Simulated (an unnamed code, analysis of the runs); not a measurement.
# linear W chain: one bond drawn out, part 3 of 4

Wanted: the passage from contact to tunnelling in a linear W chain.

unnamed code; DFT revPBE, plane waves, PAW; relaxation of a chain's period (the session's first sound run).

So far, transmission at the energy nearest the Fermi level, one spin: step 4 (the open system, stretch of the bond -0.2 Å, k-mesh 1×1×5) 5.64; step 5 (stretch of the bond 0.3 Å) 5.25.

## (6) Conductance and thermopower from T(E)

This step: Landauer integrals over the computed T(E), interpolated linearly between its energies (analysis of the runs above).

Conductance and thermopower are moments of T(E) over the thermal window; sliding the window along E stands for a gate that leaves T(E) rigid.

Numbers from this step:

| Item | Value |
| --- | --- |
| conductance at 300 K, interpolated from T(E) | 5.239 G₀ |
| thermopower at 300 K | -0.03634 μV/K |
| Lorenz number over L0 | 0.9952 |

T(E) held rigid; rough near sharp steps of T(E). Conductance at 300 K against shift of the leads' level:

| shift of the leads' level (eV) | conductance at 300 K (G₀) |
| --- | --- |
| -1.65 | 3.04 |
| -1.55 | 3.12 |
| -1.45 | 3.19 |
| -1.40 | 3.22 |
| -1.30 | 3.27 |
| -1.20 | 3.31 |
| -1.10 | 3.34 |
| -1.05 | 3.35 |
| -0.95 | 3.37 |
| -0.85 | 3.38 |
| -0.75 | 3.42 |
| -0.65 | 3.78 |
| -0.60 | 4.08 |
| -0.50 | 4.57 |
| -0.40 | 4.83 |
| -0.30 | 4.97 |
| -0.20 | 5.10 |
| -0.15 | 5.16 |
| -0.05 | 5.23 |
| 0.05 | 5.23 |
| 0.15 | 5.18 |
| 0.20 | 5.15 |
| 0.30 | 5.07 |
| 0.40 | 5.00 |
| 0.50 | 4.94 |
| 0.60 | 4.88 |
| 0.65 | 4.84 |
| 0.75 | 4.78 |
| 0.85 | 4.71 |
| 0.95 | 4.67 |
| 1.05 | 4.63 |
| 1.10 | 4.61 |
| 1.20 | 4.57 |
| 1.30 | 4.51 |
| 1.40 | 4.41 |
| 1.45 | 4.35 |
| 1.55 | 4.17 |
| 1.65 | 3.82 |

T(E) held rigid; rough near sharp steps of T(E). The thermopower at 300 K by shift of the leads' level:

| shift of the leads' level (eV) | thermopower at 300 K (μV/K) |
| --- | --- |
| -1.65 | -2.29 |
| -1.55 | -1.76 |
| -1.45 | -1.43 |
| -1.40 | -1.29 |
| -1.30 | -1.02 |
| -1.20 | -0.752 |
| -1.10 | -0.527 |
| -1.05 | -0.439 |
| -0.95 | -0.325 |
| -0.85 | -0.397 |
| -0.75 | -2.85 |
| -0.65 | -10.8 |
| -0.60 | -9.94 |
| -0.50 | -6.21 |
| -0.40 | -2.66 |
| -0.30 | -1.92 |
| -0.20 | -1.75 |
| -0.15 | -1.44 |
| -0.05 | -0.511 |
| 0.05 | 0.377 |
| 0.15 | 0.922 |
| 0.20 | 1.04 |
| 0.30 | 1.05 |
| 0.40 | 0.957 |
| 0.50 | 0.924 |
| 0.60 | 0.977 |
| 0.65 | 1.01 |
| 0.75 | 1.00 |
| 0.85 | 0.872 |
| 0.95 | 0.674 |
| 1.05 | 0.556 |
| 1.10 | 0.574 |
| 1.20 | 0.806 |
| 1.30 | 1.25 |
| 1.40 | 1.84 |
| 1.45 | 2.30 |
| 1.55 | 4.41 |
| 1.65 | 7.90 |

The two levels move by half the bias each and T(E) is held rigid. Current from the zero-bias T(E) against bias:

| bias (V) | current from the zero-bias T(E) (μA) |
| --- | --- |
| 0.000 | 0 |
| 0.100 | 40.6 |
| 0.200 | 81.0 |
| 0.300 | 121 |
| 0.400 | 161 |
| 0.500 | 201 |
| 0.600 | 240 |
| 0.700 | 278 |
| 0.800 | 317 |
| 0.900 | 355 |
| 1.000 | 392 |
| 1.100 | 428 |
| 1.200 | 463 |
| 1.300 | 498 |
| 1.400 | 530 |
| 1.500 | 562 |
| 1.600 | 594 |
| 1.700 | 625 |
| 1.800 | 657 |
| 1.900 | 688 |
| 2.000 | 719 |

By hand, Mott's formula: S = −(π²k²T/3e) d ln T/dE, and π²k²T/3e = 7.33 μV/K × eV at 300 K. The computed T is 5.23 at -0.075 eV and 5.23 at +0.065 eV, so d ln T/dE ≈ 0.00865 per eV and S ≈ -0.0634 μV/K, against -0.0363 from the integrals.

The thermopower is -0.0363 μV/K. The Lorenz ratio is 1.00, where the Wiedemann-Franz law gives 1. Moving the level by up to 0.1 eV either way gives -1.0 to 0.70 μV/K.

## (7) Transmission between the leads, stretch of the bond 0.7 Å, k-mesh 1×1×5

This step: DFT revPBE, plane waves, PAW; transmission of a junction in a chain (unnamed code).

The bond is now opened by 0.7 Å, the other bonds kept.

The cell differs from the one that the last finished run ended in (c 27.942 → 28.342 Å).

File input.yaml:

```yaml
crystal:
  lattice:
    - [7.5, 0.0, 0.0]
    - [0.0, 7.5, 0.0]
    - [0.0, 0.0, 28.342362948]
  atoms:
    - { symbol: W, position: [0.5, 0.5, 0.0] }
    - { symbol: W, position: [0.5, 0.5, 0.081275166] }
    - { symbol: W, position: [0.5, 0.5, 0.162550331] }
    - { symbol: W, position: [0.5, 0.5, 0.243825497] }
    - { symbol: W, position: [0.5, 0.5, 0.325100663] }
    - { symbol: W, position: [0.5, 0.5, 0.406375829] }
    - { symbol: W, position: [0.5, 0.5, 0.512349006] }
    - { symbol: W, position: [0.5, 0.5, 0.593624171] }
    - { symbol: W, position: [0.5, 0.5, 0.674899337] }
    - { symbol: W, position: [0.5, 0.5, 0.756174503] }
    - { symbol: W, position: [0.5, 0.5, 0.837449669] }
    - { symbol: W, position: [0.5, 0.5, 0.918724834] }
kpoints:
  mp_grid: { grid: [1, 1, 5] }
scf:
  occupations: { method: fermi_dirac, width: 0.05 }
hamiltonian:
  xc: revpbe
output:
  transmission:
    e_range: [-2, 2]
    de: 0.035
    kmesh: [1, 1]
    reduced_basis: true
    leads: [[11, 0]]
  dos: { projected: true, e_range: [-4, 3] }
  write_potential: true
  write_density: true
  volumetric_format: npy
```

Command:

```bash
dft run input.yaml --threads 4 --pin off --max-ram 8192MiB --backend cpu --events-out ev --progress --plain --runs-dir out
```

Numbers of over 12 decimals in the logs are rounded to 6 here.

Log:

```text
[...]
Crystal: 12 atoms, lattice volume = 1594.258 Å³
Basis set: ecut = 420 eV, 31223 PW (Γ)
Bands: 101, of which v1, the nominal top of the filled ones, is band 84 counted from 1 (83 counted from 0)
Symmetry: 16 space group operations
[...]
k-points: 3 of 5
[...]
basis      : 497 plane waves across, 36 finite elements along
  points     : 1, standing for a mesh of 1 x 1
[...]
filled         : 35.9 meV under the level at which it is neutral
    channels       : 6.000000e0 a spin
[...]
junction   : crystal 0 to crystal 0, -0.45 to 25.59 Å
    transmission   : 3.176892e0 a spin
[...]
conductance    : 4.3545e14 S/m² at 300 K (4.3531e14 on every other energy)
[...]
resistance     : 1.0865e-3 Ω µm² beyond half of each lead's own
[key lines of the parts left out:]
SCF converged after 11 iterations
Free energy (F): -124659.868371 eV
Fermi energy:    -1.265687 eV
```

The job ended after 44 s (4 threads of Arm Neoverse V1, shared host; peak memory 2.4 GiB; 2.7 min of CPU time).

Table of transmission, one spin by energy, zero at the Fermi level:

| energy (eV) | transmission, one spin |
| --- | --- |
| -2.00 | 1.33 |
| -1.90 | 1.40 |
| -1.79 | 1.49 |
| -1.69 | 1.59 |
| -1.58 | 1.67 |
| -1.48 | 1.75 |
| -1.37 | 1.82 |
| -1.23 | 1.89 |
| -1.12 | 1.94 |
| -1.02 | 1.97 |
| -0.92 | 1.99 |
| -0.81 | 2.02 |
| -0.70 | 2.04 |
| -0.60 | 2.18 |
| -0.49 | 2.39 |
| -0.39 | 2.59 |
| -0.28 | 2.73 |
| -0.18 | 2.92 |
| -0.07 | 3.12 |
| -0.01 | 3.18 |
| 0.07 | 3.15 |
| 0.17 | 3.04 |
| 0.28 | 2.93 |
| 0.38 | 2.85 |
| 0.48 | 2.79 |
| 0.59 | 2.73 |
| 0.69 | 2.67 |
| 0.80 | 2.62 |
| 0.91 | 2.58 |
| 1.01 | 2.56 |
| 1.11 | 2.56 |
| 1.22 | 2.56 |
| 1.36 | 2.55 |
| 1.47 | 2.55 |
| 1.57 | 2.53 |
| 1.68 | 2.46 |
| 1.78 | 2.41 |
| 1.89 | 2.31 |
| 1.99 | 2.07 |

The conductance is 3.16 G₀, with 6 channels a spin open in the lead. The conductance is 0.60 times that of the last run that gave one. The lead's Hamiltonian steps by 21.6 meV, which the program lets pass, though it counts in the error estimate.

## (8) Transmission between the leads, stretch of the bond 1.2 Å, k-mesh 1×1×5

The bond is now opened by 1.2 Å, the other bonds kept.

The cell differs from the one that the last finished run ended in (c 28.342 → 28.842 Å).

input.yaml, the sections that differ from step 7:

```yaml
crystal:
  lattice:
    - [7.5, 0.0, 0.0]
    - [0.0, 7.5, 0.0]
    - [0.0, 0.0, 28.842362948]
  atoms:
    - { symbol: W, position: [0.5, 0.5, 0.0] }
    - { symbol: W, position: [0.5, 0.5, 0.079866211] }
    - { symbol: W, position: [0.5, 0.5, 0.159732422] }
    - { symbol: W, position: [0.5, 0.5, 0.239598633] }
    - { symbol: W, position: [0.5, 0.5, 0.319464844] }
    - { symbol: W, position: [0.5, 0.5, 0.399331055] }
    - { symbol: W, position: [0.5, 0.5, 0.520802734] }
    - { symbol: W, position: [0.5, 0.5, 0.600668945] }
    - { symbol: W, position: [0.5, 0.5, 0.680535156] }
    - { symbol: W, position: [0.5, 0.5, 0.760401367] }
    - { symbol: W, position: [0.5, 0.5, 0.840267578] }
    - { symbol: W, position: [0.5, 0.5, 0.920133789] }
# kpoints, scf, hamiltonian, output: as in step 7
```

Log:

```text
[...]
Crystal: 12 atoms, lattice volume = 1622.383 Å³
Basis set: ecut = 420 eV, 31761 PW (Γ)
Bands: 101, of which v1, the nominal top of the filled ones, is band 84 counted from 1 (83 counted from 0)
Symmetry: 16 space group operations
[...]
k-points: 3 of 5
[...]
basis      : 497 plane waves across, 36 finite elements along
  points     : 1, standing for a mesh of 1 x 1
[...]
filled         : 52.6 meV under the level at which it is neutral
    channels       : 6.000000e0 a spin
[...]
junction   : crystal 0 to crystal 0, -0.45 to 26.09 Å
    transmission   : 1.534399e0 a spin
[...]
conductance    : 2.1046e14 S/m² at 300 K (2.1040e14 on every other energy)
[...]
resistance     : 3.5416e-3 Ω µm² beyond half of each lead's own
[key lines of the parts left out:]
SCF converged after 12 iterations
Free energy (F): -124659.303349 eV
Fermi energy:    -1.314956 eV
```

The job ended after 50 s (4 threads; peak memory 2.5 GiB).

The conductance is 1.53 G₀, with 6 channels a spin open in the lead. The conductance is 0.48 times that of the last run that gave one. The lead's Hamiltonian steps by 29.6 meV, which the program calls too much for a lead.

## (9) Transmission, stretch of the bond 1.8 Å, k-mesh 1×1×5

The bond is now opened by 1.8 Å, the other bonds kept.

The cell differs from the one that the last finished run ended in (c 28.842 → 29.442 Å).

File input.yaml:

```yaml
crystal:
  lattice:
    - [7.5, 0.0, 0.0]
    - [0.0, 7.5, 0.0]
    - [0.0, 0.0, 29.442362948]
  atoms:
    - { symbol: W, position: [0.5, 0.5, 0.0] }
    - { symbol: W, position: [0.5, 0.5, 0.078238634] }
    - { symbol: W, position: [0.5, 0.5, 0.156477267] }
    - { symbol: W, position: [0.5, 0.5, 0.234715901] }
    - { symbol: W, position: [0.5, 0.5, 0.312954534] }
    - { symbol: W, position: [0.5, 0.5, 0.391193168] }
    - { symbol: W, position: [0.5, 0.5, 0.530568199] }
    - { symbol: W, position: [0.5, 0.5, 0.608806832] }
    - { symbol: W, position: [0.5, 0.5, 0.687045466] }
    - { symbol: W, position: [0.5, 0.5, 0.765284099] }
    - { symbol: W, position: [0.5, 0.5, 0.843522733] }
    - { symbol: W, position: [0.5, 0.5, 0.921761366] }
kpoints:
  mp_grid: { grid: [1, 1, 5] }
scf:
  occupations: { method: fermi_dirac, width: 0.05 }
hamiltonian:
  xc: revpbe
output:
  transmission:
    e_range: [-2, 2]
    de: 0.035
    kmesh: [1, 1]
    reduced_basis: true
    leads: [[11, 0]]
  dos: { projected: true, e_range: [-4, 3] }
  write_potential: true
  write_density: true
  volumetric_format: npy
  elf: true
```

Log:

```text
[...]
Crystal: 12 atoms, lattice volume = 1656.133 Å³
Basis set: ecut = 420 eV, 32483 PW (Γ)
Bands: 101, of which v1, the nominal top of the filled ones, is band 84 counted from 1 (83 counted from 0)
Symmetry: 16 space group operations
[...]
k-points: 3 of 5
[...]
points     : 1, standing for a mesh of 1 x 1
[...]
filled         : 60.4 meV under the level at which it is neutral
    channels       : 6.000000e0 a spin
[...]
junction   : crystal 0 to crystal 0, -0.45 to 26.69 Å
    transmission   : 7.592516e-1 a spin
[...]
conductance    : 1.0451e14 S/m² at 300 K (1.0451e14 on every other energy)
[...]
resistance     : 8.3587e-3 Ω µm² beyond half of each lead's own
[key lines of the parts left out:]
SCF converged after 11 iterations
Free energy (F): -124658.904648 eV
Fermi energy:    -1.379334 eV
```

The job ended after 51 s (4 threads; peak memory 2.5 GiB; 3.1 min of CPU time).

Table of transmission, one spin by energy, zero at the Fermi level:

| energy (eV) | transmission, one spin |
| --- | --- |
| -2.000 | 0.378 |
| -1.895 | 0.428 |
| -1.790 | 0.479 |
| -1.685 | 0.524 |
| -1.615 | 0.548 |
| -1.510 | 0.574 |
| -1.405 | 0.587 |
| -1.300 | 0.588 |
| -1.195 | 0.582 |
| -1.090 | 0.576 |
| -0.985 | 0.576 |
| -0.915 | 0.582 |
| -0.810 | 0.598 |
| -0.705 | 0.620 |
| -0.600 | 0.647 |
| -0.495 | 0.672 |
| -0.390 | 0.695 |
| -0.285 | 0.711 |
| -0.215 | 0.722 |
| -0.110 | 0.741 |
| -0.005 | 0.759 |
| 0.100 | 0.766 |
| 0.205 | 0.773 |
| 0.310 | 0.785 |
| 0.415 | 0.803 |
| 0.485 | 0.816 |
| 0.590 | 0.835 |
| 0.695 | 0.853 |
| 0.800 | 0.869 |
| 0.905 | 0.882 |
| 1.010 | 0.893 |
| 1.115 | 0.903 |
| 1.185 | 0.909 |
| 1.290 | 0.918 |
| 1.395 | 0.929 |
| 1.500 | 0.940 |
| 1.605 | 0.951 |
| 1.710 | 0.957 |
| 1.745 | 0.957 |
| 1.815 | 0.953 |
| 1.885 | 0.937 |

The conductance is 0.759 G₀, with 6 channels a spin open in the lead. The conductance is 0.50 times that of the last run that gave one. The lead's Hamiltonian steps by 34.4 meV, which the program calls too much for a lead.

## (10) Conductance and thermopower from T(E)

This step: Landauer integrals over the computed T(E), interpolated linearly between its energies (analysis of the runs above).

Numbers from this step:

| Item | Value |
| --- | --- |
| conductance at 300 K, interpolated from T(E) | 0.7586 G₀ |
| thermopower at 300 K | -1.102 μV/K |
| Lorenz number over L0 | 0.9958 |

T(E) held rigid; rough near sharp steps of T(E). The conductance at 300 K by shift of the leads' level:

| shift of the leads' level (eV) | conductance at 300 K (G₀) |
| --- | --- |
| -1.65 | 0.535 |
| -1.55 | 0.564 |
| -1.45 | 0.582 |
| -1.40 | 0.586 |
| -1.30 | 0.587 |
| -1.20 | 0.582 |
| -1.10 | 0.577 |
| -1.05 | 0.576 |
| -0.95 | 0.579 |
| -0.85 | 0.591 |
| -0.75 | 0.610 |
| -0.65 | 0.634 |
| -0.60 | 0.647 |
| -0.50 | 0.670 |
| -0.40 | 0.692 |
| -0.30 | 0.709 |
| -0.20 | 0.725 |
| -0.15 | 0.734 |
| -0.05 | 0.752 |
| 0.05 | 0.763 |
| 0.15 | 0.769 |
| 0.20 | 0.773 |
| 0.30 | 0.784 |
| 0.40 | 0.800 |
| 0.50 | 0.819 |
| 0.60 | 0.837 |
| 0.65 | 0.845 |
| 0.75 | 0.861 |
| 0.85 | 0.875 |
| 0.95 | 0.887 |
| 1.05 | 0.897 |
| 1.10 | 0.902 |
| 1.20 | 0.911 |
| 1.30 | 0.919 |
| 1.40 | 0.929 |
| 1.45 | 0.934 |
| 1.55 | 0.945 |
| 1.65 | 0.954 |

T(E) held rigid; rough near sharp steps of T(E). The thermopower at 300 K by shift of the leads' level:

shift of the leads' level (eV), thermopower at 300 K (μV/K) and a bar from the least value:
```
     -1.6      -3.85 
     -1.4      -0.74 ####################
     -1.2       0.75 ##############################
     -1.0      -0.47 ######################
     -0.8      -2.30 ##########
     -0.6      -2.71 #######
     -0.4      -2.02 ############
     -0.2      -1.74 ##############
      0.0      -1.10 ##################
      0.2      -0.84 ####################
      0.4      -1.58 ###############
      0.6      -1.54 ###############
      0.8      -1.17 ##################
      1.0      -0.84 ####################
      1.2      -0.70 #####################
      1.4      -0.81 ####################
      1.6      -0.65 #####################
```

The two levels move by half the bias each and T(E) is held rigid. The current from the zero-bias T(E) by bias:

| bias (V) | current from the zero-bias T(E) (μA) |
| --- | --- |
| 0.000 | 0 |
| 0.100 | 5.87 |
| 0.200 | 11.7 |
| 0.300 | 17.6 |
| 0.400 | 23.4 |
| 0.500 | 29.2 |
| 0.600 | 35.0 |
| 0.700 | 40.7 |
| 0.800 | 46.5 |
| 0.900 | 52.3 |
| 1.000 | 58.1 |
| 1.100 | 63.8 |
| 1.200 | 69.6 |
| 1.300 | 75.3 |
| 1.400 | 81.1 |
| 1.500 | 86.8 |
| 1.600 | 92.5 |
| 1.700 | 98.2 |
| 1.800 | 104 |
| 1.900 | 110 |
| 2.000 | 115 |

The thermopower is -1.10 μV/K. The Lorenz ratio is 1.00, where the Wiedemann-Franz law gives 1. Moving the level by up to 0.1 eV either way gives -1.8 to -0.58 μV/K.

## (11) Transmission, stretch of the bond 2.5 Å, k-mesh 1×1×4

This step: DFT revPBE, plane waves, PAW; transmission of a junction in a chain (unnamed code).

The bond is now opened by 2.5 Å, the other bonds kept.

The cell differs from the one that the last finished run ended in (c 29.442 → 30.142 Å).

File input.yaml:

```yaml
crystal:
  lattice:
    - [7.5, 0.0, 0.0]
    - [0.0, 7.5, 0.0]
    - [0.0, 0.0, 30.142362948]
  atoms:
    - { symbol: W, position: [0.5, 0.5, 0.0] }
    - { symbol: W, position: [0.5, 0.5, 0.076421688] }
    - { symbol: W, position: [0.5, 0.5, 0.152843375] }
    - { symbol: W, position: [0.5, 0.5, 0.229265063] }
    - { symbol: W, position: [0.5, 0.5, 0.305686751] }
    - { symbol: W, position: [0.5, 0.5, 0.382108438] }
    - { symbol: W, position: [0.5, 0.5, 0.541469874] }
    - { symbol: W, position: [0.5, 0.5, 0.617891562] }
    - { symbol: W, position: [0.5, 0.5, 0.694313249] }
    - { symbol: W, position: [0.5, 0.5, 0.770734937] }
    - { symbol: W, position: [0.5, 0.5, 0.847156625] }
    - { symbol: W, position: [0.5, 0.5, 0.923578312] }
kpoints:
  mp_grid: { grid: [1, 1, 4] }
scf:
  occupations: { method: fermi_dirac, width: 0.05 }
hamiltonian:
  xc: revpbe
output:
  transmission:
    e_range: [-2, 2]
    de: 0.035
    kmesh: [1, 1]
    reduced_basis: true
    leads: [[11, 0]]
  dos: { projected: true, e_range: [-4, 3] }
  write_potential: true
  write_density: true
  volumetric_format: npy
```

Log:

```text
[...]
Crystal: 12 atoms, lattice volume = 1695.508 Å³
Basis set: ecut = 420 eV, 33197 PW (Γ)
Bands: 101, of which v1, the nominal top of the filled ones, is band 84 counted from 1 (83 counted from 0)
Symmetry: 16 space group operations
[...]
k-points: 3 of 4
[...]
points     : 1, standing for a mesh of 1 x 1
[...]
filled         : 65.3 meV under the level at which it is neutral
    channels       : 6.000000e0 a spin
[...]
junction   : crystal 0 to crystal 0, -0.45 to 27.39 Å
    transmission   : 2.833534e-1 a spin
[...]
conductance    : 3.9092e13 S/m² at 300 K (3.9099e13 on every other energy)
[...]
resistance     : 2.4371e-2 Ω µm² beyond half of each lead's own
[key lines of the parts left out:]
SCF converged after 11 iterations
Free energy (F): -124658.701644 eV
Fermi energy:    -1.447763 eV
```

Wall time 55 s (4 threads); peak memory 2.6 GiB.

The transmission, one spin by energy, zero at the Fermi level:

| energy (eV) | transmission, one spin |
| --- | --- |
| -2.000 | 0.0820 |
| -1.895 | 0.0983 |
| -1.790 | 0.118 |
| -1.685 | 0.137 |
| -1.615 | 0.149 |
| -1.510 | 0.164 |
| -1.405 | 0.174 |
| -1.300 | 0.178 |
| -1.195 | 0.178 |
| -1.090 | 0.177 |
| -0.985 | 0.178 |
| -0.915 | 0.182 |
| -0.810 | 0.190 |
| -0.705 | 0.203 |
| -0.600 | 0.218 |
| -0.495 | 0.233 |
| -0.390 | 0.247 |
| -0.285 | 0.258 |
| -0.215 | 0.265 |
| -0.110 | 0.274 |
| -0.005 | 0.283 |
| 0.100 | 0.293 |
| 0.205 | 0.304 |
| 0.310 | 0.319 |
| 0.415 | 0.337 |
| 0.485 | 0.350 |
| 0.590 | 0.371 |
| 0.695 | 0.392 |
| 0.800 | 0.412 |
| 0.905 | 0.430 |
| 1.010 | 0.447 |
| 1.115 | 0.461 |
| 1.185 | 0.469 |
| 1.290 | 0.482 |
| 1.395 | 0.495 |
| 1.500 | 0.509 |
| 1.605 | 0.523 |
| 1.710 | 0.534 |
| 1.815 | 0.541 |
| 1.885 | 0.541 |

The conductance is 0.284 G₀, with 6 channels a spin open in the lead. The conductance is 0.37 times that of the last run that gave one. The lead's Hamiltonian steps by 37.5 meV, which the program calls too much for a lead.

## (12) Transmission between the leads, stretch of the bond 3.3 Å, k-mesh 1×1×4

The bond is now opened by 3.3 Å, the other bonds kept.

The cell differs from the one that the last finished run ended in (c 30.142 → 30.942 Å).

input.yaml, the sections that differ from step 11:

```yaml
crystal:
  lattice:
    - [7.5, 0.0, 0.0]
    - [0.0, 7.5, 0.0]
    - [0.0, 0.0, 30.942362948]
  atoms:
    - { symbol: W, position: [0.5, 0.5, 0.0] }
    - { symbol: W, position: [0.5, 0.5, 0.074445841] }
    - { symbol: W, position: [0.5, 0.5, 0.148891683] }
    - { symbol: W, position: [0.5, 0.5, 0.223337524] }
    - { symbol: W, position: [0.5, 0.5, 0.297783366] }
    - { symbol: W, position: [0.5, 0.5, 0.372229207] }
    - { symbol: W, position: [0.5, 0.5, 0.553324951] }
    - { symbol: W, position: [0.5, 0.5, 0.627770793] }
    - { symbol: W, position: [0.5, 0.5, 0.702216634] }
    - { symbol: W, position: [0.5, 0.5, 0.776662476] }
    - { symbol: W, position: [0.5, 0.5, 0.851108317] }
    - { symbol: W, position: [0.5, 0.5, 0.925554159] }
# kpoints, scf, hamiltonian, output: as in step 11
```

Log:

```text
[...]
Crystal: 12 atoms, lattice volume = 1740.508 Å³
Basis set: ecut = 420 eV, 34087 PW (Γ)
Bands: 101, of which v1, the nominal top of the filled ones, is band 84 counted from 1 (83 counted from 0)
Symmetry: 16 space group operations
[...]
k-points: 3 of 4
[...]
points     : 1, standing for a mesh of 1 x 1
[...]
filled         : 67.7 meV under the level at which it is neutral
    channels       : 6.000000e0 a spin
[...]
junction   : crystal 0 to crystal 0, -0.45 to 28.19 Å
    transmission   : 6.579651e-2 a spin
[...]
conductance    : 9.0932e12 S/m² at 300 K (9.0965e12 on every other energy)
[...]
resistance     : 1.0876e-1 Ω µm² beyond half of each lead's own
[key lines of the parts left out:]
SCF converged after 11 iterations
Free energy (F): -124658.638340 eV
Fermi energy:    -1.514196 eV
```

The job ended after 53 s (4 threads; peak memory 2.7 GiB).

Table of transmission, one spin by energy, zero at the Fermi level:

| energy (eV) | transmission, one spin |
| --- | --- |
| -2.00 | 0.0117 |
| -1.90 | 0.0144 |
| -1.79 | 0.0179 |
| -1.69 | 0.0216 |
| -1.58 | 0.0253 |
| -1.48 | 0.0285 |
| -1.37 | 0.0308 |
| -1.23 | 0.0322 |
| -1.12 | 0.0325 |
| -1.02 | 0.0331 |
| -0.92 | 0.0343 |
| -0.81 | 0.0366 |
| -0.70 | 0.0399 |
| -0.60 | 0.0440 |
| -0.49 | 0.0484 |
| -0.39 | 0.0526 |
| -0.28 | 0.0565 |
| -0.18 | 0.0600 |
| -0.07 | 0.0634 |
| -0.01 | 0.0658 |
| 0.07 | 0.0684 |
| 0.17 | 0.0728 |
| 0.28 | 0.0784 |
| 0.38 | 0.0853 |
| 0.48 | 0.0934 |
| 0.59 | 0.103 |
| 0.69 | 0.112 |
| 0.80 | 0.123 |
| 0.91 | 0.133 |
| 1.01 | 0.142 |
| 1.11 | 0.152 |
| 1.22 | 0.161 |
| 1.36 | 0.174 |
| 1.47 | 0.184 |
| 1.57 | 0.195 |
| 1.68 | 0.206 |
| 1.78 | 0.216 |
| 1.89 | 0.223 |
| 1.99 | 0.225 |

The conductance is 0.0660 G₀, with 6 channels a spin open in the lead. The conductance is 0.23 times that of the last run that gave one. The lead's Hamiltonian steps by 39.2 meV, which the program calls too much for a lead.

(Continued in part 4 of 4.)

[Logs are printed without paths, hosts, clocks, repeated set-up lines and the standing remarks that a program may print on its own settings, such as how far it seeks lower states.]

[Hosts, paths, dates, database ids (printed as entryN), source tags and the programs' standing remarks are cut or masked in the printed files.]
